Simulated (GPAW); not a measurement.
## CrSi2As4 monolayer: simulated STM images

What would a tunnelling microscope show on CrSi2As4 monolayer?

Program: GPAW 26.7.0. Level of theory: GPAW, PAW setups; layer in a repeated cell with vacuum, relaxation of atoms and in-plane cell, in the first sound run; inputs show where later runs differ. Results are calculated unless marked as measured.

### Step 1. Starting point

The cell holds 7 atoms: 4 As, 2 Si and 1 Cr. Cell: a = 3.630 Å, b = 3.630 Å, c = 26.408 Å, α = 90.0°, β = 90.0°, γ = 120.0°. Vacuum lies along c.

### Step 2. Relaxing the atoms

Forces are removed first; all later runs use this geometry.

run.py

```python
import json
import numpy as np
from ase import Atoms
from ase.filters import FrechetCellFilter
from ase.optimize import BFGS
from gpaw import GPAW, PW

slab = Atoms(
    ['As', 'Si', 'As', 'Cr', 'As', 'Si', 'As'],
    positions=[
        [0.00000, 0.00000, 9.00000],
        [-0.00000, 2.09578, 9.76197],
        [-0.00000, 2.09578, 11.99197],
        [0.00000, 0.00000, 13.20397],
        [-0.00000, 2.09578, 14.41597],
        [-0.00000, 2.09578, 16.64597],
        [0.00000, 0.00000, 17.40794]],
    cell=[[3.63, 0.0, 0.0], [-1.815, 3.14367, 0.0], [0.0, 0.0, 26.4079]],
    pbc=[True, True, True])

slab.calc = GPAW(mode=PW(600), xc='PBE', kpts={'size': (9, 9, 1), 'gamma': True},
                 occupations={'name': 'fermi-dirac', 'width': 0.05}, nbands='200%',
                 convergence={'density': 1e-05}, maxiter=200,
                 symmetry={'tolerance': 1e-3}, txt='slab.txt')
result = {}
# The in-plane cell is free; stress needs a cell that repeats along all three vectors
path = []
opt = BFGS(FrechetCellFilter(slab, mask=[1, 1, 0, 0, 0, 1]), maxstep=0.2)
opt.attach(lambda: path.append((slab.get_potential_energy(), slab.positions.tolist(), slab.get_forces().tolist())))
result['relaxed'] = bool(opt.run(fmax=0.02, steps=45))
result['path'] = path
result['cell'] = slab.cell.tolist()
print('in-plane lattice', slab.cell.cellpar().round(4)[[0, 1, 5]])
energy = slab.get_potential_energy()
fermi = slab.calc.get_fermi_level()
v = slab.calc.get_electrostatic_potential().mean((0, 1)) - fermi
n = slab.calc.get_pseudo_density().mean((0, 1))
L = slab.cell[2, 2]
z = np.arange(len(v)) * L / len(v)
low, high = slab.positions[:, 2].min(), slab.positions[:, 2].max()
below, above = np.interp([low - 6.8, high + 6.8], z, v)
slopes = [np.interp(x, z, np.gradient(v, z)) for x in (low - 6.8, high + 6.8)]
eps = np.array([[slab.calc.get_eigenvalues(k, s) for k in range(len(slab.calc.get_ibz_k_points()))]
                for s in range(slab.calc.get_number_of_spins())]) - fermi
top, bottom = eps[eps < 0].max(), eps[eps > 0].min()
dipole = slab.get_dipole_moment()[2]
print(f'energy {energy:.4f} eV, Fermi level {fermi:.4f} eV, dipole {dipole:.5f} e A')
print(f'potential 6.8 A off the faces, from the Fermi level: lower {below:.4f} eV, upper {above:.4f} eV')
print(f'slope of the potential there: lower {slopes[0]:.5f}, upper {slopes[1]:.5f} eV/A')
print(f'nearest levels on the mesh: {top:.4f} and {bottom:.4f} eV')
print('magnetic moment', round(slab.get_magnetic_moment(), 3))
result.update(energy=energy, fermi=fermi, dipole=dipole, below=below, above=above, slopes=slopes, edges=[top, bottom],
              z=z.tolist(), v=v.tolist(), n=n.tolist(), positions=slab.positions.tolist(),
              forces=slab.get_forces(apply_constraint=False).tolist(), moments=slab.get_magnetic_moments().tolist())
json.dump(result, open('result.json', 'w'))
```

Started as:

```
OMP_NUM_THREADS=1 OPENBLAS_NUM_THREADS=1 python run.py
```

Output:

```text
Step          Energy          fmax
BFGS:    0      -36.752096        3.358868
BFGS:    1      -37.120065        2.947854
BFGS:    2      -37.890577        2.509050
BFGS:    3      -38.140741        2.473830
BFGS:    4      -38.526508        1.585288
BFGS:    5      -38.711049        0.977404
BFGS:    6      -38.835180        0.865430
BFGS:    7      -38.883570        0.581637
BFGS:    8      -38.918200        0.507477
BFGS:    9      -38.949023        0.444367
BFGS:   10      -38.969841        0.490892
BFGS:   11      -38.987989        0.580808
BFGS:   12      -39.010674        0.445527
BFGS:   13      -39.022918        0.165561
BFGS:   14      -39.025573        0.049748
BFGS:   15      -39.025871        0.003869
in-plane lattice [  3.5714   3.5714 120.    ]
energy -39.0247 eV, Fermi level 0.5652 eV, dipole 0.00080 e A
potential 6.8 A off the faces, from the Fermi level: lower 4.7551 eV, upper 4.7536 eV
slope of the potential there: lower 0.00046, upper 0.00053 eV/A
nearest levels on the mesh: -0.1713 and 0.1433 eV
magnetic moment 0.0
```

It took 34 min on 1 thread of Arm Neoverse V1, shared host; peak memory 0.62 GiB.

This run has no spin polarisation, although Cr can carry a moment.

This step gave:

* dipole along the normal: 7.99e-4 e·Å
* levels nearest the Fermi level on the mesh: -0.1713, 0.1433 eV from the Fermi level

The electrostatic potential energy of an electron (without an applied field's), less the Fermi level, planar mean oscillates, so the rows of the table below give means over windows of 1.76 Å about each position, cut where the curve ends. Its maxima inside the range that stand out by 2 % of the span (Å: eV): 8.9: -9.51, 10.7: 1.74, 12.5: -5.21, 13.9: -5.21, 15.8: 1.74, 17.5: -9.51. Its minima: 8.3: -15.0, 9.3: -11.8, 11.8: -13.7, 13.2: -11.3, 14.6: -13.7, 17.1: -11.8, 18.1: -15.0.

Table of electrostatic potential energy of an electron (without an applied field's), less the Fermi level, planar mean by z; means over each step:

```
z (Å)  electrostatic potential energy of an electron (without an applied field's), less the Fermi level, planar mean (eV)
 0.88                                                                                                                4.75
 2.64                                                                                                                4.76
 4.40                                                                                                                4.75
 6.16                                                                                                                4.48
 7.92                                                                                                               -6.76
 9.68                                                                                                               -6.35
11.44                                                                                                               -6.06
13.20                                                                                                               -7.58
14.96                                                                                                               -6.10
16.72                                                                                                               -6.30
18.48                                                                                                               -6.83
20.24                                                                                                                4.47
22.00                                                                                                                4.75
23.76                                                                                                                4.75
25.52                                                                                                                4.75
```

The pseudo valence density, planar mean by z:

```
z (Å)  pseudo valence density, planar mean (e/Å³)
  4.0                                      1.2e-5
  4.5                                      4.9e-5
  5.0                                      2.0e-4
  5.5                                      8.0e-4
  6.0                                     0.00326
  6.5                                      0.0134
  7.0                                      0.0541
  7.5                                       0.179
  8.0                                       0.238
  8.5                                       0.298
  9.0                                       0.372
  9.5                                       0.208
 10.0                                       0.165
 10.5                                       0.132
 11.0                                       0.185
 11.5                                       0.234
 12.0                                       0.251
 12.5                                       0.368
 13.0                                       0.427
 13.5                                       0.399
 14.0                                       0.370
 14.5                                       0.212
 15.0                                       0.249
 15.5                                       0.164
 16.0                                       0.133
 16.5                                       0.174
 17.0                                       0.231
 17.5                                       0.390
 18.0                                       0.249
 18.5                                       0.261
 19.0                                       0.147
 19.5                                      0.0424
 20.0                                      0.0106
 20.5                                     0.00256
 21.0                                      6.2e-4
 21.5                                      1.5e-4
 22.0                                      3.6e-5
```

The relaxation lowered the energy of the cell by 2.29 eV (energies extrapolated to zero smearing; the optimiser's log prints free energies). The largest force left on a free atom is 0.0039 eV/Å.

(Continued in part 2 of 2.)

[Logs are printed without paths, hosts, clocks, repeated set-up lines and the standing remarks that a program may print on its own settings, such as how far it seeks lower states.]

[Hosts, paths, dates, database ids (printed as entryN), source tags and the programs' standing remarks are cut or masked in the printed files.]
